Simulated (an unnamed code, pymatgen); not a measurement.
# Powder pattern of Ba₂NaCu

Space group P6_3/mmc (no. 194), a = 4.9236 Å, c = 16.6190 Å.

| site | atom | x | y | z |
| --- | --- | --- | --- | --- |
| 4f | Ba | 1/3 | 2/3 | 0.1138 |
| 2b | Cu | 0 | 0 | 1/4 |
| 2d | Na | 1/3 | 2/3 | 3/4 |

The structure is made up (other elements in a known structure type) and was relaxed with DFT (PBE) in that symmetry; it need not be stable.

Q: Which lines appear with Cu Kα1 X-rays, λ = 1.54056 Å between 0° and 65°, and how strong are they (lines of intensity 1 or more; isotropic B of 0.89 Å² (Ba), 1.4 Å² (Cu) and 1.69 Å² (Na))?

| 2θ (°) | d (Å) | I | hkl |
| --- | --- | --- | --- |
| 10.638 | 8.3095 | 10.2 | 002 |
| 20.815 | 4.2640 | 11.1 | 100 |
| 21.369 | 4.1548 | 15.8 | 004 |
| 21.497 | 4.1302 | 60.5 | 101 |
| 23.430 | 3.7936 | 16.9 | 102 |
| 26.355 | 3.3789 | 100.0 | 103 |
| 30.004 | 2.9757 | 52.6 | 104 |
| 32.293 | 2.7698 | 8.6 | 006 |
| 34.176 | 2.6214 | 14.8 | 105 |
| 36.467 | 2.4618 | 57.1 | 110 |
| 38.093 | 2.3604 | 2.4 | 112 |
| 42.360 | 2.1320 | 1.7 | 200 |
| 42.655 | 2.1179 | 14.9 | 114 |
| 42.724 | 2.1146 | 9.4 | 201 |
| 43.529 | 2.0774 | 8.7 | 008 |
| 43.597 | 2.0743 | 20.7 | 107 |
| 43.802 | 2.0651 | 2.9 | 202 |
| 45.552 | 1.9897 | 20.5 | 203 |
| 47.919 | 1.8968 | 12.9 | 204 |
| 48.719 | 1.8675 | 1.2 | 108 |
| 49.495 | 1.8401 | 13.6 | 116 |
| 50.838 | 1.7945 | 4.3 | 205 |
| 57.104 | 1.6116 | 1.4 | 210 |
| 57.396 | 1.6041 | 7.5 | 211 |
| 58.047 | 1.5876 | 19.9 | 118 |
| 58.103 | 1.5863 | 8.3 | 207 |
| 58.269 | 1.5821 | 2.1 | 212 |
| 59.663 | 1.5484 | 3.6 | 1 0 10 |
| 59.705 | 1.5475 | 16.8 | 213 |
| 61.681 | 1.5025 | 10.9 | 214 |
| 64.170 | 1.4501 | 3.9 | 215 |

The strongest lines are 103 at 26.36°, 101 at 21.50° and 110 at 36.47°. Calculated with pymatgen: kinematic powder X-ray diffraction, neutral independent atoms without anomalous dispersion, Lorentz-polarisation factor of an unpolarised beam without monochromator.

Intensity goes as |F|² × multiplicity × Lorentz-polarisation factor, with F = Σ f exp(−B s²) × Σ exp 2πi(hx + ky + lz) over the elements, s = sin θ/λ (f in electrons):

| hkl | s (Å⁻¹) | Ba: f·T × phase sum | Cu: f·T × phase sum | Na: f·T × phase sum | abs F | m | LP | I |
| --- | --- | --- | --- | --- | --- | --- | --- | --- |
| 103 | 0.148 | 47.09 × (-2.91) | 24.68 × (0.00) | 8.74 × (-1.73) | 152.1 | 12 | 35.6 | 100.0 |
| 004 | 0.120 | 49.18 × (-3.84) | 25.88 × (2.00) | 9.23 × (2.00) | 118.8 | 2 | 55.3 | 15.8 |
| 200 | 0.235 | 40.26 × (-2.00) | 20.61 × (2.00) | 7.13 × (-1.00) | 46.4 | 6 | 12.7 | 1.7 |

For 103, |F| is 60 % of what all atoms in phase would give; for 200 it is 21 %.

What the underlying runs cost (Ba2NaCu), all on 4 threads of AMD EPYC 9B45 (Zen 5), shared host:

| program | run | level | atoms | k-mesh | cutoff | wall time |
| --- | --- | --- | --- | --- | --- | --- |
| pymatgen | X-ray powder pattern | – | – | – | – | 0.91 s |
| unnamed code | cell relaxation | PBE, spin-polarised | 8 | 7×7×2 | 420 eV | 21 s |

[A formula made up here can match a known compound.]
